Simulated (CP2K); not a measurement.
# Near-edge X-ray absorption of 1,4-dioxane by TDDFT, part 2 of 2

Wanted: line positions and strengths at the C K edge of 1,4-dioxane.

CP2K 2026.2; core excitations of 1,4-dioxane by linear-response TDDFT with core-valence separation.

So far. Step 2 (Relaxing the start structure): The optimisation converged. Bond lengths (Å): C1–C2 1.521, C1–O6 1.444, C2–O3 1.446, O3–C4 1.443, C4–C5 1.520, C5–O6 1.445, C–H 1.099 to 1.105. Step 4 (GW2X correction, C K edge): Against PBEh(45%) in aug-cc-pVDZ, the leading line moves by +6.26 eV, to 291.38 eV.

## Step 5: Another functional, C K edge

Level of this step: core excitations by linear-response TDDFT with core-valence separation, all-electron GAPW, PBE0 (CP2K).

Changed: functional from PBEh(45%) to PBE0.

File run.inp:

```
&GLOBAL
  PROJECT mol
  RUN_TYPE ENERGY
  PRINT_LEVEL LOW
  PREFERRED_DIAG_LIBRARY SCALAPACK
&END GLOBAL
&FORCE_EVAL
  &DFT
    BASIS_SET_FILE_NAME EMSL_BASIS_SETS
    POTENTIAL_FILE_NAME POTENTIAL
    AUTO_BASIS RI_XAS MEDIUM
    CHARGE 0
    &MGRID
      CUTOFF 300
      REL_CUTOFF 50
      NGRIDS 5
    &END MGRID
    &QS
      METHOD GAPW
    &END QS
    &POISSON
      PERIODIC NONE
      PSOLVER WAVELET
    &END POISSON
    &SCF
      SCF_GUESS ATOMIC
      EPS_SCF 1.0E-07
      MAX_SCF 60
    &END SCF
    &XC
      &XC_FUNCTIONAL
        &HYB_GGA_XC_PBEH
        &END HYB_GGA_XC_PBEH
      &END XC_FUNCTIONAL
      &HF
        FRACTION 0.25
        &MEMORY
          MAX_MEMORY 6000
        &END MEMORY
      &END HF
    &END XC
    &XAS_TDP
      &DONOR_STATES
        DEFINE_EXCITED BY_INDEX
        ATOM_LIST 1
        STATE_TYPES 1s
        N_SEARCH 6
        LOCALIZE
      &END DONOR_STATES
      TAMM_DANCOFF T
      N_EXCITED 30
      GRID C 150 200
      &KERNEL
        RI_REGION 3
        &XC_FUNCTIONAL
          &HYB_GGA_XC_PBEH
          &END HYB_GGA_XC_PBEH
        &END XC_FUNCTIONAL
        &EXACT_EXCHANGE
          FRACTION 0.25
        &END EXACT_EXCHANGE
      &END KERNEL
    &END XAS_TDP
    &LOCALIZE
    &END LOCALIZE
  &END DFT
  &SUBSYS
    &CELL
      ABC 13 13 13
      PERIODIC NONE
    &END CELL
    &TOPOLOGY
      &CENTER_COORDINATES
      &END CENTER_COORDINATES
    &END TOPOLOGY
    &COORD
      C     1.265645    0.535094   -0.012939
      C     0.939485   -0.854485    0.512533
      O    -0.176166   -1.457703   -0.181520
      C    -1.099796   -0.467439   -0.681135
      C    -1.107213    0.787632    0.176952
      O     0.172084    1.459474    0.172685
      H     2.126998    0.951331    0.529598
      H     1.530876    0.482830   -1.084400
      H     1.799031   -1.525067    0.369978
      H     0.722225   -0.803567    1.594603
      H    -0.844957   -0.210056   -1.725274
      H    -2.095227   -0.934786   -0.679863
      H    -1.843520    1.509192   -0.204561
      H    -1.389464    0.527550    1.213343
    &END COORD
    &KIND C
      BASIS_SET aug-cc-pVDZ
      POTENTIAL ALL
    &END KIND
    &KIND O
      BASIS_SET aug-cc-pVDZ
      POTENTIAL ALL
    &END KIND
    &KIND H
      BASIS_SET aug-cc-pVDZ
      POTENTIAL ALL
    &END KIND
  &END SUBSYS
&END FORCE_EVAL
```

Launch:

```sh
$ OMP_NUM_THREADS=4 cp2k.psmp -i run.inp -o run.out
```

Numbers of over 12 decimals in the logs are rounded to 6 here.

Output:

```text
 [... SCF ...]
 Total energy:                                              -307.342447
 [...]
  # Start of calculations for donor state of type 1s for atom   1 of kind C
    The following localized MO(s) have been associated with the donor state(s)
    based on the overlap with the components of a minimal STO basis:
                                             Spin   MO index     overlap(sum)
                                                1          5          0.99187
    The next best overlap for spin 1 is 0.00000 for MO with index    1
    Mulliken population analysis retricted to the associated MO(s) yields:
                                                  Spin  MO index     charge
                                                     1         5      0.992
    Calculations done:
    First singlet XAS excitation energy (eV):                278.661571
  !===========================================================================!
  !     End of TDDFPT driven X-rays absorption spectroscopy calculations      !
  !===========================================================================!
 ENERGY| Total FORCE_EVAL ( QS ) energy [hartree]           -307.342447
```

The job ended after 54 s (4 threads of Arm Neoverse V1, shared host; peak memory 2.5 GiB).

Against PBEh(45%) in aug-cc-pVDZ, the leading line moves by -6.46 eV, to 278.66 eV; the strength of C1's goes from 0.0248 to 0.0057, so the two may not be the same state. The next line of C1 over the strength cut lies 0.54 eV higher, against 0.41.

## Step 6: Another basis, C K edge

Changed: basis from aug-cc-pVDZ to pc-2.

File run.inp:

```
&GLOBAL
  PROJECT mol
  RUN_TYPE ENERGY
  PRINT_LEVEL LOW
  PREFERRED_DIAG_LIBRARY SCALAPACK
&END GLOBAL
&FORCE_EVAL
  &DFT
    BASIS_SET_FILE_NAME EMSL_BASIS_SETS
    POTENTIAL_FILE_NAME POTENTIAL
    AUTO_BASIS RI_XAS MEDIUM
    CHARGE 0
    &MGRID
      CUTOFF 300
      REL_CUTOFF 50
      NGRIDS 5
    &END MGRID
    &QS
      METHOD GAPW
    &END QS
    &POISSON
      PERIODIC NONE
      PSOLVER WAVELET
    &END POISSON
    &SCF
      SCF_GUESS ATOMIC
      EPS_SCF 1.0E-07
      MAX_SCF 60
    &END SCF
    &XC
      &XC_FUNCTIONAL
        &HYB_GGA_XC_PBEH
          _BETA 0.45
        &END HYB_GGA_XC_PBEH
      &END XC_FUNCTIONAL
      &HF
        FRACTION 0.45
        &MEMORY
          MAX_MEMORY 6000
        &END MEMORY
      &END HF
    &END XC
    &XAS_TDP
      &DONOR_STATES
        DEFINE_EXCITED BY_INDEX
        ATOM_LIST 1
        STATE_TYPES 1s
        N_SEARCH 6
        LOCALIZE
      &END DONOR_STATES
      TAMM_DANCOFF T
      N_EXCITED 30
      GRID C 150 200
      &KERNEL
        RI_REGION 3
        &XC_FUNCTIONAL
          &HYB_GGA_XC_PBEH
            _BETA 0.45
          &END HYB_GGA_XC_PBEH
        &END XC_FUNCTIONAL
        &EXACT_EXCHANGE
          FRACTION 0.45
        &END EXACT_EXCHANGE
      &END KERNEL
    &END XAS_TDP
    &LOCALIZE
    &END LOCALIZE
  &END DFT
  &SUBSYS
    &CELL
      ABC 13 13 13
      PERIODIC NONE
    &END CELL
    &TOPOLOGY
      &CENTER_COORDINATES
      &END CENTER_COORDINATES
    &END TOPOLOGY
    &COORD
      C     1.265645    0.535094   -0.012939
      C     0.939485   -0.854485    0.512533
      O    -0.176166   -1.457703   -0.181520
      C    -1.099796   -0.467439   -0.681135
      C    -1.107213    0.787632    0.176952
      O     0.172084    1.459474    0.172685
      H     2.126998    0.951331    0.529598
      H     1.530876    0.482830   -1.084400
      H     1.799031   -1.525067    0.369978
      H     0.722225   -0.803567    1.594603
      H    -0.844957   -0.210056   -1.725274
      H    -2.095227   -0.934786   -0.679863
      H    -1.843520    1.509192   -0.204561
      H    -1.389464    0.527550    1.213343
    &END COORD
    &KIND C
      BASIS_SET pc-2
      POTENTIAL ALL
    &END KIND
    &KIND O
      BASIS_SET pc-2
      POTENTIAL ALL
    &END KIND
    &KIND H
      BASIS_SET pc-2
      POTENTIAL ALL
    &END KIND
  &END SUBSYS
&END FORCE_EVAL
```

Output:

```text
 [... SCF ...]
 Total energy:                                              -307.444370
 [...]
  # Start of calculations for donor state of type 1s for atom   1 of kind C
    The following localized MO(s) have been associated with the donor state(s)
    based on the overlap with the components of a minimal STO basis:
                                             Spin   MO index     overlap(sum)
                                                1          5          0.99812
    The next best overlap for spin 1 is 0.00000 for MO with index    1
    Mulliken population analysis retricted to the associated MO(s) yields:
                                                  Spin  MO index     charge
                                                     1         5      0.999
    Calculations done:
    First singlet XAS excitation energy (eV):                285.066743
  !===========================================================================!
  !     End of TDDFPT driven X-rays absorption spectroscopy calculations      !
  !===========================================================================!
 ENERGY| Total FORCE_EVAL ( QS ) energy [hartree]           -307.444370
```

Wall time 84 s (4 threads); peak memory 4.5 GiB.

Against PBEh(45%) in aug-cc-pVDZ, the leading line moves by -0.05 eV, to 285.07 eV; the strength of C1's goes from 0.0248 to 0.0395.

```
                                atom  energy (eV)  states  strength, one atom
C1 (bonded to C, O and 2 H), 4 alike       285.07       1              0.0395
                                           285.50       1              0.0158
                                           285.77       1              0.0328
                                           286.81       1              0.0021
```

## Step 7: The C K edge level by level

| level | exact exchange (%) | C1 (eV) |
| --- | --- | --- |
| PBE0 | 25 | 278.66 |
| PBEh(45%) | 45 | 285.12 |
| PBEh(45%) + GW2X | 45 | 291.38 |

Leading lines.

## Step 8: Results

| Item | Value |
| --- | --- |
| C 1s ionisation energy, PBEh(45%) + GW2X | C1 293.54 eV |
| C K edge, leading lines, PBEh(45%) + GW2X | C1 291.38 eV |

At the C K edge the leading line of C1 moves from 278.7 eV (PBE0) to 285.1 eV (PBEh(45%)); with GW2X it lies at 291.4 eV (PBEh(45%)). Lines are vertical, at one geometry, with no vibrational structure. GW2X ionisation energies and lines can be off by 1 to 2 eV either way, and a good line position may hide errors that cancel. These values hold no scalar relativity, about 0.1 eV for C 1s. Rydberg lines, and the discretised continuum above threshold, depend on the basis and the box.

[Banner, clock and machine lines of the logs are left out without a mark of their own.]

[Logs are printed without paths, hosts, clocks, repeated set-up lines and the standing remarks that a program may print on its own settings, such as how far it seeks lower states.]

[Hosts, paths, dates, database ids (printed as entryN), source tags and the programs' standing remarks are cut or masked in the printed files.]
